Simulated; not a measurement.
# Cd/SiC/Cd: the effect of an inserted layer, part 2 of 7

The clean Cd/SiC/Cd junction against two with a changed interface. Both electrodes are Cd hcp(0001); the barrier is SiC wurtzite(0001) (whole bilayers). In the first transport cell, after relaxation, the nearest pair of electrode and barrier is Cd–C at 2.26 Å, along the normal, at the lower face and Cd–Si at 3.14 Å, at a slant, at the upper one. Added layers are forced onto the same net, whatever their own spacing. All share a net of side 3.03 Å, which strains the lower electrode by +0.0 % and the barrier by -1.9 %, against typed lattice constants near PBE's. The first steps treat the bulk electrodes alone.

PBE DFT, plane waves, PAW files (the session's first sound run).

So far: The structure; The strained electrode.

## Step 3: Relaxation, 16 atoms

System of this step: Cd/SiC/Cd. The cell holds 16 atoms: 8 Cd, 4 C and 4 Si. Its edges and angles: a = 3.030 Å, b = 3.030 Å, c = 45.614 Å, α = 90.0°, β = 90.0°, γ = 120.0°. Vacuum lies along c.

Tunnelling depends exponentially on distance, so the interfaces are relaxed first. A short slab in vacuum serves: only the barrier and the layers next to it are taken over, and later cells can add or drop layers in the barrier's middle. The dipole correction removes the field that unlike faces would set up across the vacuum.

input.yaml reads:

```yaml
crystal:
  lattice:
    - [3.03, 0.0, 0.0]
    - [-1.515, 2.6240569735, 0.0]
    - [0.0, 0.0, 45.6139156078]
  atoms:
    - { symbol: Cd, position: [0.0, 0.0, 0.1753850748] }
    - { symbol: Cd, position: [0.33333333, 0.66666667, 0.2378660077] }
    - { symbol: Cd, position: [0.0, 0.0, 0.3003469406] }
    - { symbol: Cd, position: [0.33333333, 0.66666667, 0.3628278735] }
    - { symbol: C, position: [0.33333333, 0.66666667, 0.4121549257] }
    - { symbol: Si, position: [0.66666667, 0.33333333, 0.4260122376] }
    - { symbol: C, position: [0.66666667, 0.33333333, 0.4684854616] }
    - { symbol: Si, position: [0.33333333, 0.66666667, 0.4823427735] }
    - { symbol: C, position: [0.33333333, 0.66666667, 0.5248159975] }
    - { symbol: Si, position: [0.66666667, 0.33333333, 0.5386733094] }
    - { symbol: C, position: [0.66666667, 0.33333333, 0.5811465334] }
    - { symbol: Si, position: [0.33333333, 0.66666667, 0.5950038453] }
    - { symbol: Cd, position: [0.66666667, 0.33333333, 0.6371721265] }
    - { symbol: Cd, position: [0.33333333, 0.66666667, 0.6996530594] }
    - { symbol: Cd, position: [0.66666667, 0.33333333, 0.7621339923] }
    - { symbol: Cd, position: [0.33333333, 0.66666667, 0.8246149252] }
kpoints:
  mp_grid: { grid: [8, 8, 1] }
scf:
  occupations: { method: fermi_dirac, width: 0.1 }
  max_iter: 150
hamiltonian:
  xc: pbe
efield:
  axis: 3
  dipole_correction: true
relax:
  f_tol: 0.04
  max_steps: 60
output:
  forces: true
```

On the command line:

```sh
> dft run input.yaml --threads 4 --pin off --max-ram 10240MiB --backend cpu --events-out ev --progress --plain --runs-dir out
```

Numbers of over 12 decimals in the logs are rounded to 6 here.

Output:

```text
[...]
Crystal: 16 atoms, lattice volume = 362.671 Å³
Basis set: ecut = 420 eV, 7005 PW (Γ), exchange–correlation on 48×48×640 points (8 copies of the dense FFT grid, shifted against one another)
Bands: 116, of which v1, the nominal top of the filled ones, is band 96 counted from 1 (95 counted from 0)
Symmetry: 6 space group operations
[...]
k-points: 10 of 64 (time reversal used)
[...]
SCF iter   1: F=—  HF=-69581.277224 eV  |F-HF|=—  |Δ(HF+E_count)|=         —  Δρ=6.61e-3  dr2=4.01e1  ethr=1.77e-3  p=-0.031 e·Å  D=-1.52e-2 V/Å  ΔV_dip=0.70 eV  dr2_dipole=4.31e1  V_vac-E_F(+/−)=4.18/3.49 eV  ⟨swp⟩=7.5  Hψ=4950  notcnv=0  defer=36
efield: sawtooth ramp at fractional position 0.9500 (placed from the atoms, in the widest stretch of the axis that holds none; the zero of the levels goes with the place), width 0.1000; the density the first Hamiltonian is built on has a dipole p = -0.031 e·Å; the dipole correction subtracts the counter field D = -1.52e-2 V/Å, which shifts the + side's vacuum level by +0.70 eV against the − side's; the planar-averaged density in the ramp window peaks in size at 4.5e-5 e/Å³
[...]
SCF iter   2: F=—  HF=-69581.137934 eV  |F-HF|=—  |Δ(HF+E_count)|=   1.39e-1  Δρ=9.85e-3  dr2=1.01e1  ethr=1.77e-3  p=-0.005 e·Å  D=-2.40e-3 V/Å  ΔV_dip=0.11 eV  dr2_dipole=1.93e-1  V_vac-E_F(+/−)=3.74/3.63 eV  ⟨swp⟩=2.9  Hψ=1507  notcnv=0  defer=74
[...]
SCF iter   8: F=-69580.882977 eV  HF=-69580.882983 eV  |F-HF|=6.27e-6  |Δ(HF+E_count)|=   3.60e-6  Δρ=2.83e-5  dr2=7.83e-6  ethr=2.08e-8  p=0.002 e·Å  D=8.01e-4 V/Å  ΔV_dip=-0.04 eV  dr2_dipole=1.92e-7  V_vac-E_F(+/−)=3.71/3.75 eV  ⟨swp⟩=3.6  Hψ=4218  notcnv=0
WARN: efield: at this solve's end the planar-averaged density reaches 1.49e-5 e/Å³ inside the ramp window [0.9281, 0.0719] (bound 1e-5 e/Å³); the window's nearer edge stands 4.72 Å from this solve's nearest atom along the axis. Its work functions, free energy, forces, stress, dipole, levels and responses can be off, and this figure does not tell by how much. A short vacuum, a low `basis.ecutwfc` or `basis.ecutrho_ratio` and negative occupations (`scf.occupations.method`) can put density there. See the manual's quickstart, § The vacuum guard
SCF 1 converged in 8 iterations: F = -69580.882977 eV  dr2 = 7.83e-6
[...]
relax step   1: F+E_penalty+E_count = -69580.88297682 eV  Δ(F+E_penalty+E_count) = +0.000e0 eV  max|allowed force component| = 3.257e0 eV/Å  Δτ_max = 0.0000 Å  (8 SCF iters, dr2 threshold 4.00e-5 eV, accepted)
[...]
SCF iter   1: F=—  HF=-69581.521835 eV  |F-HF|=—  |Δ(HF+E_count)|=         —  Δρ=4.64e-3  dr2=3.10e-1  ethr=1.68e-4  p=0.002 e·Å  D=8.01e-4 V/Å  ΔV_dip=-0.04 eV  dr2_dipole=8.00e-4  V_vac-E_F(+/−)=3.73/3.77 eV  ⟨swp⟩=1.0  Hψ=4233  notcnv=0  defer=64
efield: sawtooth ramp at fractional position 0.9500 (handed on by an earlier solve), width 0.1000; the density the first Hamiltonian is built on has a dipole p = 0.002 e·Å; the dipole correction subtracts the counter field D = 8.01e-4 V/Å, which shifts the + side's vacuum level by -0.04 eV against the − side's; the planar-averaged density in the ramp window peaks in size at 1.5e-5 e/Å³
[...]
SCF iter   2: F=—  HF=-69581.504877 eV  |F-HF|=—  |Δ(HF+E_count)|=   1.70e-2  Δρ=2.90e-3  dr2=3.86e-2  ethr=1.61e-4  p=0.003 e·Å  D=1.32e-3 V/Å  ΔV_dip=-0.06 eV  dr2_dipole=1.08e-3  V_vac-E_F(+/−)=3.67/3.73 eV  ⟨swp⟩=2.1  Hψ=1849  notcnv=0  defer=64
[...]
SCF iter   5: F=-69581.492829 eV  HF=-69581.492834 eV  |F-HF|=5.10e-6  |Δ(HF+E_count)|=   3.34e-5  Δρ=3.74e-5  dr2=1.01e-5  ethr=5.21e-8  p=0.002 e·Å  D=1.07e-3 V/Å  ΔV_dip=-0.05 eV  dr2_dipole=2.44e-7  V_vac-E_F(+/−)=3.68/3.73 eV  ⟨swp⟩=3.0  Hψ=4614  notcnv=0
[...]
SCF 2 converged in 5 iterations: F = -69581.492829 eV  dr2 = 1.01e-5
[...]
relax step   2: F+E_penalty+E_count = -69581.49282873 eV  Δ(F+E_penalty+E_count) = -6.099e-1 eV  max|allowed force component| = 1.318e0 eV/Å  Δτ_max = 0.1948 Å  (5 SCF iters, dr2 threshold 1.00e-4 eV, accepted)
SCF iter   1: F=—  HF=-69581.754180 eV  |F-HF|=—  |Δ(HF+E_count)|=         —  Δρ=5.24e-3  dr2=1.97e-1  ethr=2.35e-3  p=0.002 e·Å  D=1.07e-3 V/Å  ΔV_dip=-0.05 eV  dr2_dipole=1.40e-3  V_vac-E_F(+/−)=3.69/3.74 eV  ⟨swp⟩=4.1  Hψ=2962  notcnv=0  defer=48
[...]
SCF iter   5: F=-69581.726567 eV  HF=-69581.726588 eV  |F-HF|=2.12e-5  |Δ(HF+E_count)|=   7.93e-5  Δρ=5.23e-5  dr2=2.32e-5  ethr=5.21e-8  p=-0.001 e·Å  D=-3.43e-4 V/Å  ΔV_dip=0.02 eV  dr2_dipole=5.27e-6  V_vac-E_F(+/−)=3.70/3.68 eV  ⟨swp⟩=3.2  Hψ=4493  notcnv=0
[...]
SCF 3 converged in 5 iterations: F = -69581.726567 eV  dr2 = 2.32e-5
relax step   3: F+E_penalty+E_count = -69581.72656731 eV  Δ(F+E_penalty+E_count) = -2.337e-1 eV  max|allowed force component| = 2.040e-1 eV/Å  Δτ_max = 0.1954 Å  (5 SCF iters, dr2 threshold 1.00e-4 eV, accepted)
[...]
relax step   4: F+E_penalty+E_count = -69581.77724642 eV  Δ(F+E_penalty+E_count) = -5.068e-2 eV  max|allowed force component| = 1.070e-1 eV/Å  Δτ_max = 0.1596 Å  (7 SCF iters, dr2 threshold 2.60e-6 eV, accepted)
[...]
relax step   5: F+E_penalty+E_count = -69581.77542939 eV  Δ(F+E_penalty+E_count) = +1.817e-3 eV  max|allowed force component| = 4.499e-1 eV/Å  Δτ_max = 0.1669 Å  (8 SCF iters, rejected (line search))
[...]
relax step   6: F+E_penalty+E_count = -69581.78553749 eV  Δ(F+E_penalty+E_count) = -8.291e-3 eV  max|allowed force component| = 3.262e-2 eV/Å  Δτ_max = 0.0816 Å  (8 SCF iters, accepted)
[...]
relax step   7: F+E_penalty+E_count = -69581.78851727 eV  Δ(F+E_penalty+E_count) = -2.980e-3 eV  max|allowed force component| = 5.451e-2 eV/Å  Δτ_max = 0.0993 Å  (8 SCF iters, accepted)
SCF iter   1: F=—  HF=-69581.790105 eV  |F-HF|=—  |Δ(HF+E_count)|=         —  Δρ=1.28e-3  dr2=1.18e-2  ethr=1.16e-4  p=-0.001 e·Å  D=-3.12e-4 V/Å  ΔV_dip=0.01 eV  dr2_dipole=2.93e-3  V_vac-E_F(+/−)=3.68/3.66 eV  ⟨swp⟩=4.5  Hψ=2704  notcnv=0  defer=66
[...]
SCF iter   7: F=-69581.789062 eV  HF=-69581.789062 eV  |F-HF|=7.33e-8  |Δ(HF+E_count)|=  1.31e-10  Δρ=2.07e-6  dr2=9.61e-8  ethr=5.21e-11  p=0.001 e·Å  D=3.11e-4 V/Å  ΔV_dip=-0.01 eV  dr2_dipole=2.83e-9  V_vac-E_F(+/−)=3.67/3.69 eV  ⟨swp⟩=5.0  Hψ=4110  notcnv=0
SCF 8 converged in 7 iterations: F = -69581.789062 eV  dr2 = 9.61e-8
relax step   8: F+E_penalty+E_count = -69581.78906229 eV  Δ(F+E_penalty+E_count) = -5.450e-4 eV  max|allowed force component| = 1.557e-2 eV/Å  Δτ_max = 0.0604 Å  (7 SCF iters, accepted)
SCF converged after 7 iterations
Free energy (F): -69581.789062 eV
[...]
Internal energy: -69581.645374 eV  (E = F + TS)
E sigma→0 (E₀):  -69581.717218 eV
Entropy (-TS):   -0.143688 eV (-8.981 meV/atom)
Fermi energy:    8.268273 eV
Dipole field:    D = 0.000364 V/Å  (p = 0.000729 e·Å, saw-weighted, corrected)
Work function:   Φ+ = 3.6720 eV   Φ− = 3.6887 eV
Levels:          The Fermi level and band energies are counted from a zero that moves with the ramp; work functions are not
[...]
--- Forces (eV/Å), atoms counted from 1 ---
  atom   1  Cd     0.00000000     0.00000000     0.00138818
  atom   2  Cd     0.00000000    -0.00000000     0.00416500
  atom   3  Cd    -0.00000000     0.00000000    -0.01557010
  atom   4  Cd     0.00000000    -0.00000000     0.00826586
  atom   5  C      0.00000000    -0.00000000    -0.00291472
  atom   6  Si     0.00000000     0.00000000     0.00290444
  atom   7  C      0.00000000     0.00000000    -0.00110070
  atom   8  Si     0.00000000    -0.00000000     0.00749811
  atom   9  C      0.00000000    -0.00000000    -0.00033620
  atom  10  Si     0.00000000     0.00000000     0.01359924
  atom  11  C      0.00000000     0.00000000    -0.00414190
  atom  12  Si     0.00000000    -0.00000000     0.00141143
  atom  13  Cd    -0.00000000     0.00000000    -0.01425781
  atom  14  Cd    -0.00000000     0.00000000     0.00971709
  atom  15  Cd     0.00000000    -0.00000000    -0.01013415
  atom  16  Cd     0.00000000     0.00000000    -0.00050086
  max |Σ_I F_I| component: 7.11e-6 eV/Å
--- Relaxed structure (8 steps of the walk, 7 accepted, 0 SCFs on fresh bases) ---
  F+E_penalty+E_count = -69581.78906229 eV   max|allowed force component| = 1.557e-2 eV/Å
  atoms:
    - { symbol: Cd, position: [-1.5996884253957486e-17, -3.2381504919366264e-17, 0.181787] }
    - { symbol: Cd, position: [0.333333, 0.666667, 0.245617] }
[...]
- { symbol: Cd, position: [0.333333, 0.666667, 0.359609] }
    - { symbol: C, position: [0.333333, 0.666667, 0.409209] }
    - { symbol: Si, position: [0.666667, 0.333333, 0.421338] }
    - { symbol: C, position: [0.666667, 0.333333, 0.464034] }
    - { symbol: Si, position: [0.333333, 0.666667, 0.477279] }
    - { symbol: C, position: [0.333333, 0.666667, 0.519721] }
    - { symbol: Si, position: [0.666667, 0.333333, 0.533109] }
    - { symbol: C, position: [0.666667, 0.333333, 0.575731] }
    - { symbol: Si, position: [0.333333, 0.666667, 0.589643] }
    - { symbol: Cd, position: [0.666667, 0.333333, 0.646705] }
    - { symbol: Cd, position: [0.333333, 0.666667, 0.706133] }
    - { symbol: Cd, position: [0.666667, 0.333333, 0.765955] }
    - { symbol: Cd, position: [0.333333, 0.666667, 0.829453] }
```

Elapsed: 2.8 min, on 4 threads of Intel Xeon at 2.50GHz (Skylake/Cascade Lake), shared host; peak memory 1.2 GiB.

Relaxation path:

| step | energy less that of the first step (eV) | largest force component (eV/Å) |
| --- | --- | --- |
| 1 | 0.0000 | 3.2565 |
| 2 | -0.6099 | 1.3176 |
| 3 | -0.8436 | 0.2040 |
| 4 | -0.8943 | 0.1070 |
| 5 | -0.8925 | 0.4499 |
| 6 | -0.9026 | 0.0326 |
| 7 | -0.9055 | 0.0545 |
| 8 | -0.9061 | 0.0156 |

Relaxation step 5 was tried and not accepted.

The run keeps the 6 symmetry operations that it works with, so distortions that break them were not tested.

The atoms that moved most (Å):

| atom | dx | dy | dz | length |
| --- | --- | --- | --- | --- |
| Cd13 | 0.000 | 0.000 | 0.435 | 0.435 |
| Cd2 | 0.000 | 0.000 | 0.354 | 0.354 |
| Cd14 | 0.000 | 0.000 | 0.296 | 0.296 |
| Cd1 | 0.000 | 0.000 | 0.292 | 0.292 |
| Si10 | 0.000 | 0.000 | -0.254 | 0.254 |
| C11 | 0.000 | 0.000 | -0.247 | 0.247 |
| Si12 | 0.000 | 0.000 | -0.245 | 0.245 |
| C9 | 0.000 | 0.000 | -0.232 | 0.232 |

Numbers from this step:

```yaml
free_energy: -69581.7891 eV
fermi_energy: 8.268 eV
```

The largest force component on a free atom ends at 0.016 eV/Å. At one or more of this run's solves the program warned of density in the dipole ramp over its bound, where dipole, forces and levels can be off.

[end of part 2 of 7]

[Logs are printed without paths, hosts, clocks, repeated set-up lines and the standing remarks that a program may print on its own settings, such as how far it seeks lower states.]

[Hosts, paths, dates, database ids (printed as entryN), source tags and the programs' standing remarks are cut or masked in the printed files.]
